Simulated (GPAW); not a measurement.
# Collinear magnetic orders of 1 ML Cr on Os(0001), fcc site, 3 substrate layers with GPAW, part 2 of 2

A self-consistent run ends on one state, which hangs on the start. Several orders of 1 ML Cr on Os(0001), fcc site, 3 substrate layers are started in GPAW and their energies compared.

GPAW 26.7.0; PBE; plane waves with GPAW's PAW setups, scalar-relativistic.

So far. Step 2 (Start 1: ferro +): After 46 cycles the largest moment stands at 2.30 μB.

## Step 3: Order 2, typed as antiferro q=(0,1/2,0) +-

Reversing part of the moments tests the sign of the couplings between them.

The cell is doubled to 8 atoms to hold this order. Its mesh is chosen so that both cells sample the same points.

File order2.py:

```python
import json
import numpy as np
from ase import Atoms
from ase.parallel import paropen, parprint
from gpaw import GPAW

atoms = Atoms(['Os', 'Os', 'Os', 'Os', 'Os', 'Os', 'Cr', 'Cr'],
    cell=[[2.7341, 0.0, 0.0],
         [-2.7341, 4.7356, 0.0],
         [0.0, 0.0, 20.444578]],
    scaled_positions=[[0.0, 0.0, 0.342389],
         [0.0, 0.5, 0.342389],
         [0.666667, 0.1666665, 0.448033],
         [0.666667, 0.6666665, 0.448033],
         [0.0, 0.0, 0.553677],
         [0.0, 0.5, 0.553677],
         [0.333333, 0.3333335, 0.657611],
         [0.333333, 0.8333335, 0.657611]],
    pbc=True,
    magmoms=[0.0, 0.0, 0.0, 0.0, 0.0, 0.0, 2.5, -2.5])
atoms.calc = GPAW(mode={'name': 'pw', 'ecut': 500},
    xc='PBE',
    kpts={'size': (14, 7, 1), 'gamma': True},
    occupations={'name': 'fermi-dirac', 'width': 0.05},
    convergence={'density': 1e-05, 'energy': 1e-05},
    maxiter=250,
    symmetry={'tolerance': 1e-4},
    txt='order2.txt')
e = atoms.get_potential_energy(force_consistent=True)
res = {'free_energy': e, 'energy_sigma0': atoms.get_potential_energy(), 'fermi_energy': atoms.calc.get_fermi_level()}
res['moments'] = atoms.get_magnetic_moments().tolist()
res['total'] = atoms.get_magnetic_moment()
parprint('site moments (muB):', np.round(res['moments'], 3))
parprint(f"total moment: {res['total']:.3f} muB")
parprint(f'free energy: {e:.6f} eV')
atoms.calc.write('order2.gpw')
with paropen('results.json', 'w') as f:
    json.dump(res, f)
```

On the command line:

```
$ OMP_NUM_THREADS=1 mpirun -n 4 gpaw python order2.py > order2.log
```

Numbers of over 12 decimals in the logs are rounded to 6 here.

What it wrote:

```text
site moments (muB): [ 0.021 -0.021 -0.058  0.058  0.056 -0.056  2.67  -2.671]
total moment: -0.001 muB
free energy: -80.647029 eV

--- order2.txt ---
Input parameters:
  mode=PW(ecut=500),
  convergence={'density': 1e-05, 'energy': 1e-05},
  kpts=MonkhorstPack(size=(14, 7, 1), gamma=True),
  maxiter=250,
  occupations=Occupations(name='fermi-dirac', width=0.05),
  symmetry=Symmetry(tolerance=0.0001),
  xc=XC(name='PBE')

Diagonalizing LCAO Hamiltonian
Converting LCAO to pw mode

          Cr
            Cr

         Os

           Os
             Os
               Os

         Os
           Os

Atoms  # Å, Bohr magnetons
|   | symbol |         x |        y |         z |    initial magnetic moments |
|---|--------|-----------|----------|-----------|-----------------------------|
| 0 |     Os |  0.000000 | 0.000000 |  6.999999 | ( 0.0000,  0.0000,  0.0000) |
| 1 |     Os | -1.367050 | 2.367800 |  6.999999 | ( 0.0000,  0.0000,  0.0000) |
| 2 |     Os |  1.367051 | 0.789266 |  9.159846 | ( 0.0000,  0.0000,  0.0000) |
| 3 |     Os |  0.000001 | 3.157066 |  9.159846 | ( 0.0000,  0.0000,  0.0000) |
| 4 |     Os |  0.000000 | 0.000000 | 11.319693 | ( 0.0000,  0.0000,  0.0000) |
| 5 |     Os | -1.367050 | 2.367800 | 11.319693 | ( 0.0000,  0.0000,  0.0000) |
| 6 |     Cr | -0.000001 | 1.578534 | 13.444579 | ( 0.0000,  0.0000,  2.5000) |
| 7 |     Cr | -1.367051 | 3.946334 | 13.444579 | ( 0.0000,  0.0000, -2.5000) |

Unit cell  # Å
| periodic |         x |        y |         z |   lengths |     angles |
|----------|-----------|----------|-----------|-----------|------------|
|      yes |  2.734100 | 0.000000 |  0.000000 |  2.734100 |  90.000000 |
|      yes | -2.734100 | 4.735600 |  0.000000 |  5.468200 |  90.000000 |
|      yes |  0.000000 | 0.000000 | 20.444578 | 20.444578 | 120.000001 |

Number of symmetries: 1

BZ-sampling:
  Number of BZ points: 98
  Number of IBZ points: 50

  Monkhorst-Pack size: [14, 7, 1]
  Monkhorst-Pack shift: [0.035714, 0.0, 0.0]

Plane wave coefficients: 6786
Cutoff: 500.0 eV

Spin-components: 2 (collinear spins)
Bands:           62
Projectors:      48
Spin-degeneracy: 1
Datatype:        complex128

Parallelization:
  kpt:    4
  domain: 1
  band:   1

Density:
  Valence electrons: 96.0
  Components: 2
  Grid points: [ 15  30 108]
  Charge: 0.0  # |e|

Potential:
  Grid points: [ 15  30 108]

[... setups left out ...]
Reference energy: -2870708.497131  # eV

eigensolver:
  PPCG
  Converge bands: occupied
  niter=2

density mixing:
  MSR1-Mixer
  Pratt-step length: 0.05
  Maximum mixing coefficient: 0.75
  Old densities: 10
  SVD Regularization: 0.005
  Good broyden scale: 1.0
  Trust region scale: 1.0
  Backstep threshold: 4.0
  History deletion threshold: 6.0
  Fourier metric: weight=20.0, sigma=0.015

occupation numbers:
  Fermi-Dirac:
    width: 0.0500  # eV

poisson solver:
  ecut: 4000.0  # eV

xc functional:
  name: PBE with 2 nearest neighbor stencil

convergence criteria:
- Maximum integral of absolute [dens]ity change: 1e-05 electrons / valence electron
- Maximum [total energy] change in last 3 cyles: 1e-05 eV / valence electron
- Maximum integral of absolute [eigenst]ate change: 4e-08 eV^2 / valence electron
maximum number of iterations: 250

SCF iterations
|iter     |      energy | eigst |  dens |  magmom |
|---------|-------------|-------|-------|---------|
|iter:   1|       0s | -103.674486 | +0.56 |       |  +0.0000|
|iter:   2|      21s | -236.065557 | +1.31 | -0.62 |  -0.0000|
|iter:   3|      43s |  -96.437313 | +0.26 | -0.46 |  -0.0000|
|iter:   4|      64s |  -85.514855 | +0.18 | -0.70 |  +0.0000|
|iter:   5|      85s |  -81.966694 | -0.96 | -0.95 |  +0.0000|
|iter:   6|     106s |  -81.446881 | -0.86 | -1.16 |  +0.0000|
|iter:   7|     128s |  -80.657964 | -1.53 | -1.28 |  +0.0000|
|iter:   8|     148s |  -80.510459 | -1.79 | -1.41 |  +0.0000|
|iter:   9|     170s |  -80.360488 | -1.66 | -1.48 |  +0.0000|
|iter:  10|     191s |  -80.378776 | -2.24 | -1.59 |  +0.0000|
[... 25 iterations left out ...]
|iter:  36|     740s |  -80.605948c| -6.63 | -4.15 |  -0.0027|
|iter:  37|     762s |  -80.605894c| -6.67 | -4.23 |  -0.0021|
|iter:  38|     783s |  -80.605954c| -6.96 | -3.87 |  -0.0020|
|iter:  39|     804s |  -80.605944c| -7.39 | -4.54 |  -0.0014|
|iter:  40|     825s |  -80.605949c| -7.66c| -4.60 |  -0.0013|
|iter:  41|     846s |  -80.605939c| -7.51c| -4.82 |  -0.0011|
|iter:  42|     868s |  -80.605944c| -7.44c| -4.47 |  -0.0009|
|iter:  43|     889s |  -80.605942c| -7.72c| -4.82 |  -0.0010|
|iter:  44|     901s |  -80.605947c| -7.54c| -4.59 |  -0.0008|
|iter:  45|     911s |  -80.605948c| -7.82c| -5.13c|  -0.0006|

Converged in 45 steps
Energy contributions relative to reference atoms: (reference = -2870708.497131)

Energy contributions:
  Kinetic:         -20.140829
  Coulomb:           4.051696
  Zero:             -0.884884
  External:          0.000000
  Xc:              -63.590849
  Entropy:          -0.082163
  Spinorbit:         0.000000
  ----------------------------
  Free energy:     -80.647029
  Extrapolated:    -80.605948

dipole moment: (-16.664723, -35.453042, 0.108965)  # |e|*Ang

Total magnetic moment: (0.000000, 0.000000, -0.000553)

Local magnetic moments
|        x |        y |         z |
|----------|----------|-----------|
| 0.000000 | 0.000000 |  0.020519 |  # Os   0
| 0.000000 | 0.000000 | -0.020564 |  # Os   1
| 0.000000 | 0.000000 | -0.057953 |  # Os   2
| 0.000000 | 0.000000 |  0.057928 |  # Os   3
| 0.000000 | 0.000000 |  0.055686 |  # Os   4
| 0.000000 | 0.000000 | -0.055724 |  # Os   5
| 0.000000 | 0.000000 |  2.670329 |  # Cr   6
| 0.000000 | 0.000000 | -2.670576 |  # Cr   7

Fermi level: 3.122
Eigenvalues  # (at kpt = [0.000, 0.000, 0.000])
| band index |      eig [eV] | occ [0-1] |      eig [eV] | occ [0-1] |
|------------|---------------|-----------|---------------|-----------|
|          0 |       -43.500 |     1.000 |       -43.500 |     1.000 |
|        ... |               |           |               |           |
|         39 |         1.577 |     1.000 |         1.577 |     1.000 |
|         40 |         1.714 |     1.000 |         1.714 |     1.000 |
|         41 |         2.054 |     1.000 |         2.054 |     1.000 |
|         42 |         2.266 |     1.000 |         2.266 |     1.000 |
|         43 |         2.369 |     1.000 |         2.369 |     1.000 |
|         44 |         2.526 |     1.000 |         2.526 |     1.000 |
|         45 |         2.752 |     0.999 |         2.752 |     0.999 |
|         46 |         2.870 |     0.994 |         2.870 |     0.994 |
|         47 |         3.166 |     0.293 |         3.166 |     0.293 |
|         48 |         3.204 |     0.163 |         3.204 |     0.163 |
|         49 |         3.523 |     0.000 |         3.523 |     0.000 |
|         50 |         3.593 |     0.000 |         3.593 |     0.000 |
|         51 |         4.116 |     0.000 |         4.116 |     0.000 |
|         52 |         4.285 |     0.000 |         4.285 |     0.000 |
|         53 |         4.437 |     0.000 |         4.437 |     0.000 |
|         54 |         4.582 |     0.000 |         4.582 |     0.000 |
|        ... |               |           |               |           |
|         61 |         5.935 |     0.000 |         5.935 |     0.000 |

No gap
No difference between direct/indirect transitions
```

The job ended after 16 min (4 MPI ranks of Arm Neoverse V1, shared host; peak memory 1.9 GiB; 63 min of CPU time).

Spin moment in the augmentation sphere by atom:

| atom | spin moment in the augmentation sphere (μB) |
| --- | --- |
| Os1 | 0.02 |
| Os2 | -0.02 |
| Os3 | -0.06 |
| Os4 | 0.06 |
| Os5 | 0.06 |
| Os6 | -0.06 |
| Cr7 | 2.67 |
| Cr8 | -2.67 |

This step gave:

- magnetization: 0 μB
- final state: antiferromagnetic

It lies 285 meV a seeded atom under the first start, and its largest moment is 2.67 μB against 2.30 μB.

## Step 4: Order 3, typed as no spin polarisation

A run without seeds gives the energy of the state without moments.

File nospin.py:

```python
import json
import numpy as np
from ase import Atoms
from ase.parallel import paropen, parprint
from gpaw import GPAW

atoms = Atoms(['Os', 'Os', 'Os', 'Cr'],
    cell=[[2.7341, 0.0, 0.0],
         [-1.36705, 2.3678, 0.0],
         [0.0, 0.0, 20.444578]],
    scaled_positions=[[0.0, 0.0, 0.342389],
         [0.666667, 0.333333, 0.448033],
         [0.0, 0.0, 0.553677],
         [0.333333, 0.666667, 0.657611]],
    pbc=True)
atoms.calc = GPAW(mode={'name': 'pw', 'ecut': 500},
    xc='PBE',
    kpts={'size': (14, 14, 1), 'gamma': True},
    occupations={'name': 'fermi-dirac', 'width': 0.05},
    convergence={'density': 1e-05, 'energy': 1e-05},
    maxiter=250,
    symmetry={'tolerance': 1e-4},
    txt='nospin.txt')
e = atoms.get_potential_energy(force_consistent=True)
res = {'free_energy': e, 'energy_sigma0': atoms.get_potential_energy(), 'fermi_energy': atoms.calc.get_fermi_level()}
parprint(f'free energy: {e:.6f} eV')
atoms.calc.write('nospin.gpw')
with paropen('results.json', 'w') as f:
    json.dump(res, f)
```

On the command line:

```
$ OMP_NUM_THREADS=1 mpirun -n 4 gpaw python nospin.py > nospin.log
```

What it wrote:

```text
free energy: -40.015980 eV

--- nospin.txt ---
Input parameters:
  mode=PW(ecut=500),
  convergence={'density': 1e-05, 'energy': 1e-05},
  kpts=MonkhorstPack(size=(14, 14, 1), gamma=True),
  maxiter=250,
  occupations=Occupations(name='fermi-dirac', width=0.05),
  symmetry=Symmetry(tolerance=0.0001),
  xc=XC(name='PBE')

Diagonalizing LCAO Hamiltonian
Converting LCAO to pw mode

        Cr

       Os

           Os

[...]
|          0 |       -43.506 |     2.000 |
|        ... |               |           |
|         19 |         0.825 |     2.000 |
|         20 |         0.825 |     2.000 |
|         21 |         1.985 |     2.000 |
|         22 |         2.247 |     2.000 |
[...]
|         29 |         3.751 |     0.000 |
|         30 |         4.279 |     0.000 |
|         31 |         4.279 |     0.000 |
|         32 |         4.921 |     0.000 |

No gap
No difference between direct/indirect transitions

[key lines of the parts left out:]
Free energy:     -40.015980
Converged in 20 steps
dipole moment: (-8.392228, -17.704106, 0.040396)  # |e|*Ang
Fermi level: 3.063
```

The job ended after 27 s (4 MPI ranks; peak memory 0.84 GiB; 1.8 min of CPU time).

Read from the output:

```yaml
final_state: non-magnetic (no spin polarisation)
```

It lies 22.4 meV a seeded atom over the first start.

## Step 5: Energies of the orders

These are free energies at a smearing of 0.05 eV, so its entropy term is in the differences. They are divided by the number of seeded atoms, so that cells of unlike size compare. Wavevectors q in the names are fractions of the reciprocal vectors of the first run's cell.

Orders:

```csv
start,final state,typed order kept,energy over the lowest (meV a seeded atom),largest site moment (μB),net moment (μB a primitive cell),mesh matched,CPU time (s)
ferro +,ferromagnetic,yes,285.1,2.298,2.773,yes,467.8
"antiferro q=(0,1/2,0) +-",antiferromagnetic,yes,0,2.671,2.76e-4,yes,3786
no spin polarisation,non-magnetic,-,307.5,0,0,yes,109.3
```

## Step 6: What came out

```yaml
lowest_state_found: antiferromagnetic (typed antiferro q=(0,1/2,0) +-)
largest_site_moment: 2.67 μB
next_state: ferromagnetic, 285 meV a seeded atom higher
energy_gained_by_spin_polarisation: 308 meV a seeded atom
```

The lowest state found is antiferromagnetic, reached from the start antiferro q=(0,1/2,0) +-, with moments up to 2.67 μB. The next state costs 285 meV a seeded atom. Only 3 starts are shown; other collinear patterns, canted and longer-period orders are not.

[Logs and program files are shortened in this print: banners, set-up blocks, solver, clock and traceback lines can be left out without a mark of their own.]

[Logs are printed without paths, hosts, clocks, repeated set-up lines and the standing remarks that a program may print on its own settings, such as how far it seeks lower states.]

[Hosts, paths, dates, database ids (printed as entryN), source tags and the programs' standing remarks are cut or masked in the printed files.]

[Where a cell is said to come from a database of computed structures, the database is the Materials Project.]
